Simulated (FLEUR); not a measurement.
# Nickel: cost and accuracy of the functional

Two starts of Nickel are run at each set of the functional. What moves?

Calculated with FLEUR MaX-R8.1; several functionals; all-electron FLAPW, Dirac cores, scalar-relativistic bands.

**1. The structure**

It takes space group Fm-3m (No. 225, cubic). Conventional cell: a = 3.524 Å, b = 3.524 Å, c = 3.524 Å, α = 90.00°, β = 90.00°, γ = 90.00°. Ni has 12 Ni at 2.49 Å nearest.

**2. Set 1 (LDA (VWN)), start ferro +**

Each set takes another functional on the same cell and mesh.

inpgen writes inp.xml from crystal.txt; cutoffs, mixing, functional, smearing and local orbitals are then set in the file. The k list default-1 (kpts.xml, not shown) is a Γ-centred 14×14×14 mesh; where the ranks do not divide the number of points, some are split in two of half the weight.

The input, inp.xml:

```
<?xml version="1.0" encoding="UTF-8" standalone="no"?>
<fleurInput fleurInputVersion="0.39">
   <comment>
      Ni
   </comment>
   <calculationSetup>
      <cutoffs Kmax="3.6" Gmax="10.8" GmaxXC="10.8" numbands="0"/>
      <scfLoop itmax="90" minDistance="0.00002" maxIterBroyd="15" imix="Anderson" alpha="0.05" precondParam="0.0" spinf="2.0" sdNocoIR="T"/>
      <coreElectrons ctail="T" frcor="F" kcrel="0" coretail_lmax="0"/>
      <xcFunctional name="vwn" relativisticCorrections="F"/>
      <magnetism jspins="2"/>
      <soc l_soc="F" theta="0.0" phi="0.0" spav="F"/>
      <expertModes spex="0" secvar="F"/>
      <geometryOptimization l_f="F" forcealpha="1.0" forcemix="BFGS" epsdisp="0.00001" epsforce="0.00001"/>
      <ldaU l_linMix="F" mixParam="0.05" spinf="1.0"/>
   </calculationSetup>
   <cell>
      <bzIntegration valenceElectrons="18.0" mode="hist" fermiSmearingEnergy="0.00183747">
         <kPointListSelection listName="default-1"/>
         <xi:include xmlns:xi="http://www.w3.org/2001/XInclude" href="kpts.xml"> </xi:include>
      </bzIntegration>
      <xi:include xmlns:xi="http://www.w3.org/2001/XInclude" href="sym.xml"> </xi:include>
      <bulkLattice scale="1.0">
         <bravaisMatrix>
            <row-1>    0.0000000000000000     3.3295745993471009     3.3295745993471009</row-1>
            <row-2>    3.3295745993471009     0.0000000000000000     3.3295745993471009</row-2>
            <row-3>    3.3295745993471009     3.3295745993471009     0.0000000000000000</row-3>
         </bravaisMatrix>
      </bulkLattice>
   </cell>
   <atomSpecies>
      <species name="Nickel (Ni1.000" element="Ni" atomicNumber="28">
         <mtSphere radius="2.3" gridPoints="761" logIncrement="0.016"/>
         <atomicCutoffs lmax="8" lnonsphr="6"/>
         <electronConfig flipSpins="F">
            <coreConfig>(1s1/2) (2s1/2) (2p1/2) (2p3/2)</coreConfig>
            <valenceConfig>(3s1/2) (3p1/2) (3p3/2) (4s1/2) (3d3/2) (3d5/2)</valenceConfig>
            <stateOccupation state="(3d3/2)" spinUp="1.6" spinDown="1.6"/>
            <stateOccupation state="(3d5/2)" spinUp="2.9" spinDown="1.9"/>
         </electronConfig>
         <energyParameters s="4" p="4" d="3" f="4"/>
         <lo type="SCLO" l="0" n="3" eDeriv="0"/>
         <lo type="SCLO" l="1" n="3" eDeriv="0"/>
      </species>
   </atomSpecies>
   <atomGroups>
      <atomGroup species="Nickel (Ni1.000">
         <relPos label="                   1">.0000000000 .0000000000 .0000000000</relPos>
         <force calculate="T" relaxXYZ="TTT"/>
      </atomGroup>
   </atomGroups>
   <output dos="F" band="F" slice="F">
      <bandDOS minEnergy="-.5*Htr" maxEnergy="0.5*Htr" sigma="0.015" storeEVData="T"/>
      <plotting iplot="0" polar="F">
         <plot TwoD="T" vec1="  1.0  0.0  0.0" vec2="  0.0  1.0  0.0" vec3="  0.0  0.0  1.0" zero="  0.0  0.0  0.0" file="plot"/>
      </plotting>
      <moessbauerParams electricFieldGradient="F" isomerShift="F" coreHyperfine="F" valenceHyperfine="F"/>
   </output>
</fleurInput>
```

The input, crystal.txt:

```
Ni
&input film=F cartesian=F /
0.00000000000  1.76193500000  1.76193500000
1.76193500000  0.00000000000  1.76193500000
1.76193500000  1.76193500000  0.00000000000
1.8897261246
1.0 1.0 1.0

1
28 0.00000000000  0.00000000000  0.00000000000 : 1.000

&kpt div1=14 div2=14 div3=14 gamma=T /
```

The run is started by

```console
OMP_NUM_THREADS=1 inpgen -f crystal.txt > inpgen.log  # inp.xml is then edited as shown
OMP_NUM_THREADS=1 mpirun -n 4 fleur_MPI > fleur.log
```

Output:

```text
Welcome to FLEUR        (www.flapw.de)
      MaX-Release 8.1          (www.max-centre.eu)

 ========== k-point set info ==========
 Selected k-point list: default-1
 k-point list type: mesh
 14 x 14 x 14
 Number of k points: 104

 ------------Calculation Setup---------------------------
 Number of MPI-tasks      :            4
 Number of PE/node        :            4
 Number of OMP-threads    :            1
 k-points in parallel     :            4
 pe's per k-point         :            1
 No of k-point loops      :           26
 Eigenvalue solver        :       lapack
 Number of basis functions:           70
 Approximate size of matrices (H+S) per k-point:         0.000 GB
 --------------------------------------------------------
 Iteration:     1   Distance:       8.75001893 me/bohr^3
 Iteration:     2   Distance:       8.38932804 me/bohr^3
 Iteration:     3   Distance:       3.16143794 me/bohr^3
 Iteration:     4   Distance:       2.67115102 me/bohr^3
 Iteration:     5   Distance:       2.95719663 me/bohr^3
 Iteration:     6   Distance:       1.88514081 me/bohr^3
 Iteration:     7   Distance:       1.84367604 me/bohr^3
 Iteration:     8   Distance:       0.71520751 me/bohr^3
 Iteration:     9   Distance:       0.11196472 me/bohr^3
 Iteration:    10   Distance:       0.03469574 me/bohr^3
 Iteration:    11   Distance:       0.04232508 me/bohr^3
 Iteration:    12   Distance:       0.00442735 me/bohr^3
 Iteration:    13   Distance:       0.00438342 me/bohr^3
 Iteration:    14   Distance:       0.00046453 me/bohr^3
 Iteration:    15   Distance:       0.00028599 me/bohr^3
 Iteration:    16   Distance:       0.00027694 me/bohr^3
 Iteration:    17   Distance:       0.00014432 me/bohr^3
 Iteration:    18   Distance:       0.00001494 me/bohr^3

 ********************************************************************
 Run finished successfully
 Stop message:
   all done
 ********************************************************************

--- out.xml (last complete iteration) ---
<iteration numberForCurrentRun="   18" overallNumber="   18">
         [... left out ...]
         <bandgap value="0.0134739272" units="eV"/>
         <sumValenceSingleParticleEnergies value="-16.8613091196" units="Htr"/>
         <FermiEnergy value="0.3015529827" units="Htr"/>
         <valenceDensity>
            <mtCharges spin="1">
               <mtCharge atomType="1" total="8.8734102" s="1.2223899" p="3.1989228" d="4.4329012" f="0.0143672"/>
            </mtCharges>
            <mtCharges spin="2">
               <mtCharge atomType="1" total="8.2850885" s="1.2273250" p="3.2161039" d="3.8219517" f="0.0150082"/>
            </mtCharges>
            <spinDependentCharge spin="1" total="9.2831357" interstitial="0.4097254" mtSpheres="8.8734102"/>
            <spinDependentCharge spin="2" total="8.7168643" interstitial="0.4317758" mtSpheres="8.2850885"/>
            <totalCharge value="18.0000000000"/>
         </valenceDensity>
         [... left out ...]
         <magneticMomentsInMTSpheres units="muBohr">
            <globalMagMoment atomType="1" vec="0.00000   0.00000   0.58832"/>
            <localMagMoment atomType="1" vec="0.00000   0.00000   0.58832"/>
         </magneticMomentsInMTSpheres>
         [... left out ...]
         <totalEnergy value="    -1518.4059410988" units="Htr">
            <sumOfEigenvalues value="     -871.1664095668">
               <coreElectrons value="-854.3051004472"/>
               <valenceElectrons value="-16.8613091196"/>
            </sumOfEigenvalues>
            <densityCoulombPotentialIntegral value="-2332.0829161667"/>
            <densityEffectivePotentialIntegral value="-2412.9919048088"/>
            <chargeDenXCDenIntegral value="-61.1146945620"/>
            <FockExchangeEnergyValence value="0.0000000000"/>
            <FockExchangeEnergyCore value="0.0000000000"/>
         [... left out ...]
            <tkbTimesEntropy value="0.0005993524"/>
            <freeEnergy value="-1518.4065404511"/>
            <extrapolationTo0K value="-1518.4062407749"/>
         </totalEnergy>
         <densityConvergence units="me/bohr^3">
            <chargeDensity spin="1" distance="0.0000094452"/>
            <chargeDensity spin="2" distance="0.0000078824"/>
            <overallChargeDensity distance="0.0000089106"/>
            <spinDensity distance="0.0000149428"/>
         </densityConvergence>
      </iteration>
```

It took 7.6 s on 4 MPI ranks of Intel Xeon Platinum 8259CL at 2.50GHz (Skylake/Cascade Lake), shared host; peak memory 0.18 GiB.

Read from the output:

| Property | Result |
| --- | --- |
| free energy | -41317.9469 eV |
| program's band gap on this mesh (in a metal only a level spacing) | 0.01347 eV |
| magnetization | 0.5663 μB |
| final state | ferromagnetic |
| largest moment | 0.5883 μB |

After 18 cycles the largest moment stands at 0.588 μB.

**3. Set 1 (LDA (VWN)), start antiferro q=(0,1/2,1/2) +-**

The second start gives the energy difference between the two end states, the quantity that is followed from set to set. Its q is in fractions of the primitive cell's reciprocal vectors.

The k list default-1 (kpts.xml, not shown) is a Γ-centred 14×7×14 mesh.

Changes to inp.xml since step 2:

```diff
@@ -17,3 +17,3 @@
    <cell>
-      <bzIntegration valenceElectrons="18.0" mode="hist" fermiSmearingEnergy="0.00183747">
+      <bzIntegration valenceElectrons="36.0" mode="hist" fermiSmearingEnergy="0.00183747">
          <kPointListSelection listName="default-1"/>
@@ -25,4 +25,4 @@
             <row-1>    0.0000000000000000     3.3295745993471009     3.3295745993471009</row-1>
-            <row-2>    3.3295745993471009     0.0000000000000000     3.3295745993471009</row-2>
-            <row-3>    3.3295745993471009     3.3295745993471009     0.0000000000000000</row-3>
+            <row-2>    6.6591491986942017     0.0000000000000000     6.6591491986942017</row-2>
+            <row-3>    6.6591491986942017     3.3295745993471009     3.3295745993471009</row-3>
          </bravaisMatrix>
@@ -44,2 +44,15 @@
       </species>
+      <species name="Nickel (Ni-1.000" element="Ni" atomicNumber="28">
+         <mtSphere radius="2.3" gridPoints="761" logIncrement="0.016"/>
+         <atomicCutoffs lmax="8" lnonsphr="6"/>
+         <electronConfig flipSpins="F">
+            <coreConfig>(1s1/2) (2s1/2) (2p1/2) (2p3/2)</coreConfig>
+            <valenceConfig>(3s1/2) (3p1/2) (3p3/2) (4s1/2) (3d3/2) (3d5/2)</valenceConfig>
+            <stateOccupation state="(3d3/2)" spinUp="1.6" spinDown="1.6"/>
+            <stateOccupation state="(3d5/2)" spinUp="1.9" spinDown="2.9"/>
+         </electronConfig>
+         <energyParameters s="4" p="4" d="3" f="4"/>
+         <lo type="SCLO" l="0" n="3" eDeriv="0"/>
+         <lo type="SCLO" l="1" n="3" eDeriv="0"/>
+      </species>
    </atomSpecies>
@@ -48,2 +61,6 @@
          <relPos label="                   1">.0000000000 .0000000000 .0000000000</relPos>
+         <force calculate="T" relaxXYZ="TTT"/>
+      </atomGroup>
+      <atomGroup species="Nickel (Ni-1.000">
+         <relPos label="                   2">.0000000000 1.000/2.000 .0000000000</relPos>
          <force calculate="T" relaxXYZ="TTT"/>
```

The input, crystal.txt:

```
Ni
&input film=F cartesian=F /
0.00000000000  1.76193500000  1.76193500000
3.52387000000  0.00000000000  3.52387000000
3.52387000000  1.76193500000  1.76193500000
1.8897261246
1.0 1.0 1.0

2
28 0.00000000000  0.00000000000  0.00000000000 : 1.000
28 0.00000000000  0.50000000000  0.00000000000 : -1.000

&kpt div1=14 div2=7 div3=14 gamma=T /
```

Output:

```text
[banner, memory and clock lines left out]
Welcome to FLEUR        (www.flapw.de)
      MaX-Release 8.1          (www.max-centre.eu)

 ========== k-point set info ==========
 Selected k-point list: default-1
 k-point list type: mesh
 14 x 7 x 14
 Number of k points: 372

 [... set-up left out ...]
 Iteration:     1   Distance:      19.89058240 me/bohr^3
 Iteration:     2   Distance:      19.28203027 me/bohr^3
 Iteration:     3   Distance:       7.02004625 me/bohr^3
 Iteration:     4   Distance:       4.67197610 me/bohr^3
 Iteration:     5   Distance:       4.22450870 me/bohr^3
 Iteration:     6   Distance:       2.36013446 me/bohr^3
 Iteration:     7   Distance:       2.09896153 me/bohr^3
 Iteration:     8   Distance:       2.21438370 me/bohr^3
[... lines left out ...]
[... 19 iterations left out ...]
[... lines left out ...]
 Iteration:    34   Distance:       0.00125936 me/bohr^3
 Iteration:    35   Distance:       0.00098813 me/bohr^3
 Iteration:    36   Distance:       0.00037169 me/bohr^3
 Iteration:    37   Distance:       0.00026434 me/bohr^3
 Iteration:    38   Distance:       0.00012979 me/bohr^3
 Iteration:    39   Distance:       0.00001225 me/bohr^3

 ********************************************************************
 Run finished successfully
 Stop message:
   all done
 ********************************************************************

--- out.xml (last complete iteration) ---
<iteration numberForCurrentRun="   39" overallNumber="   39">
         [... left out ...]
         <bandgap value="0.0000000015" units="eV"/>
         <sumValenceSingleParticleEnergies value="-33.7090678325" units="Htr"/>
         <FermiEnergy value="0.2948308528" units="Htr"/>
         [... left out ...]
         <magneticMomentsInMTSpheres units="muBohr">
            <globalMagMoment atomType="1" vec="0.00000   0.00000   0.00000"/>
            <globalMagMoment atomType="2" vec="0.00000   0.00000   0.00000"/>
         </magneticMomentsInMTSpheres>
         [... left out ...]
         <totalEnergy value="    -3036.8078398999" units="Htr">
            <sumOfEigenvalues value="    -1742.3198774287">
               <coreElectrons value="-1708.6108095962"/>
               <valenceElectrons value="-33.7090678325"/>
            </sumOfEigenvalues>
         [... left out ...]
            <freeEnergy value="-3036.8101550416"/>
            <extrapolationTo0K value="-3036.8089974707"/>
         </totalEnergy>
         <densityConvergence units="me/bohr^3">
            <chargeDensity spin="1" distance="0.0000071156"/>
            <chargeDensity spin="2" distance="0.0000098186"/>
            <overallChargeDensity distance="0.0000122472"/>
            <spinDensity distance="0.0000120034"/>
         </densityConvergence>
      </iteration>
```

The job ended after 3.4 min (4 MPI ranks; peak memory 0.28 GiB).

Read from the output:

| Property | Result |
| --- | --- |
| free energy | -82635.8141 eV |
| program's band gap on this mesh (in a metal only a level spacing) | 1.50e-9 eV |
| final state | non-magnetic |

This start lies +39.8 meV a seeded atom from the first; its moments have collapsed.

**4. Set 2 (PBE), start ferro +**

The k list default-1 (kpts.xml, not shown) is a Γ-centred 14×14×14 mesh.

Changes to inp.xml since step 3:

```diff
@@ -9,3 +9,3 @@
       <coreElectrons ctail="T" frcor="F" kcrel="0" coretail_lmax="0"/>
-      <xcFunctional name="vwn" relativisticCorrections="F"/>
+      <xcFunctional name="pbe" relativisticCorrections="F"/>
       <magnetism jspins="2"/>
@@ -17,3 +17,3 @@
    <cell>
-      <bzIntegration valenceElectrons="36.0" mode="hist" fermiSmearingEnergy="0.00183747">
+      <bzIntegration valenceElectrons="18.0" mode="hist" fermiSmearingEnergy="0.00183747">
          <kPointListSelection listName="default-1"/>
@@ -25,4 +25,4 @@
             <row-1>    0.0000000000000000     3.3295745993471009     3.3295745993471009</row-1>
-            <row-2>    6.6591491986942017     0.0000000000000000     6.6591491986942017</row-2>
-            <row-3>    6.6591491986942017     3.3295745993471009     3.3295745993471009</row-3>
+            <row-2>    3.3295745993471009     0.0000000000000000     3.3295745993471009</row-2>
+            <row-3>    3.3295745993471009     3.3295745993471009     0.0000000000000000</row-3>
          </bravaisMatrix>
@@ -44,15 +44,2 @@
       </species>
-      <species name="Nickel (Ni-1.000" element="Ni" atomicNumber="28">
-         <mtSphere radius="2.3" gridPoints="761" logIncrement="0.016"/>
-         <atomicCutoffs lmax="8" lnonsphr="6"/>
-         <electronConfig flipSpins="F">
-            <coreConfig>(1s1/2) (2s1/2) (2p1/2) (2p3/2)</coreConfig>
-            <valenceConfig>(3s1/2) (3p1/2) (3p3/2) (4s1/2) (3d3/2) (3d5/2)</valenceConfig>
-            <stateOccupation state="(3d3/2)" spinUp="1.6" spinDown="1.6"/>
-            <stateOccupation state="(3d5/2)" spinUp="1.9" spinDown="2.9"/>
-         </electronConfig>
-         <energyParameters s="4" p="4" d="3" f="4"/>
-         <lo type="SCLO" l="0" n="3" eDeriv="0"/>
-         <lo type="SCLO" l="1" n="3" eDeriv="0"/>
-      </species>
    </atomSpecies>
@@ -61,6 +48,2 @@
          <relPos label="                   1">.0000000000 .0000000000 .0000000000</relPos>
-         <force calculate="T" relaxXYZ="TTT"/>
-      </atomGroup>
-      <atomGroup species="Nickel (Ni-1.000">
-         <relPos label="                   2">.0000000000 1.000/2.000 .0000000000</relPos>
          <force calculate="T" relaxXYZ="TTT"/>
```

The input, crystal.txt:

```
Ni
&input film=F cartesian=F /
0.00000000000  1.76193500000  1.76193500000
1.76193500000  0.00000000000  1.76193500000
1.76193500000  1.76193500000  0.00000000000
1.8897261246
1.0 1.0 1.0

1
28 0.00000000000  0.00000000000  0.00000000000 : 1.000

&kpt div1=14 div2=14 div3=14 gamma=T /
```

Output:

```text
[banner, memory and clock lines left out]
Welcome to FLEUR        (www.flapw.de)
      MaX-Release 8.1          (www.max-centre.eu)

 ========== k-point set info ==========
 Selected k-point list: default-1
 k-point list type: mesh
 14 x 14 x 14
 Number of k points: 104

 [... set-up left out ...]
 Iteration:     1   Distance:       8.25168727 me/bohr^3
 Iteration:     2   Distance:       7.87327286 me/bohr^3
 Iteration:     3   Distance:       5.37671778 me/bohr^3
 Iteration:     4   Distance:       1.57180472 me/bohr^3
 Iteration:     5   Distance:       1.65509709 me/bohr^3
[...]
<sumOfEigenvalues value="     -872.4794556417">
               <coreElectrons value="-855.7559773135"/>
               <valenceElectrons value="-16.7234783283"/>
            </sumOfEigenvalues>
         [... left out ...]
            <freeEnergy value="-1520.8315684918"/>
            <extrapolationTo0K value="-1520.8312768288"/>
         </totalEnergy>
         <densityConvergence units="me/bohr^3">
            <chargeDensity spin="1" distance="0.0000048826"/>
            <chargeDensity spin="2" distance="0.0000046531"/>
            <overallChargeDensity distance="0.0000063593"/>
            <spinDensity distance="0.0000071093"/>
         </densityConvergence>
      </iteration>
```

Elapsed: 14 s, on 4 MPI ranks; peak memory 0.2 GiB; 54 s of CPU time.

Numbers from this step:

| Quantity | Value |
| --- | --- |
| free energy | -41383.9352 eV |
| program's band gap on this mesh (in a metal only a level spacing) | 0.009461 eV |
| magnetization | 0.6029 μB |
| final state | ferromagnetic |
| largest moment | 0.6323 μB |

The largest moment moves by +0.04 μB from set 1, at 1.9 times its CPU time.

(Part 1 of 4 ends here.)

[Logs and program files are shortened in this print: banners, set-up blocks, solver, clock and traceback lines can be left out without a mark of their own.]

[Logs are printed without paths, hosts, clocks, repeated set-up lines and the standing remarks that a program may print on its own settings, such as how far it seeks lower states.]

[Hosts, paths, dates, database ids (printed as entryN), source tags and the programs' standing remarks are cut or masked in the printed files.]

[Where a cell is said to come from a database of computed structures, the database is the Materials Project.]
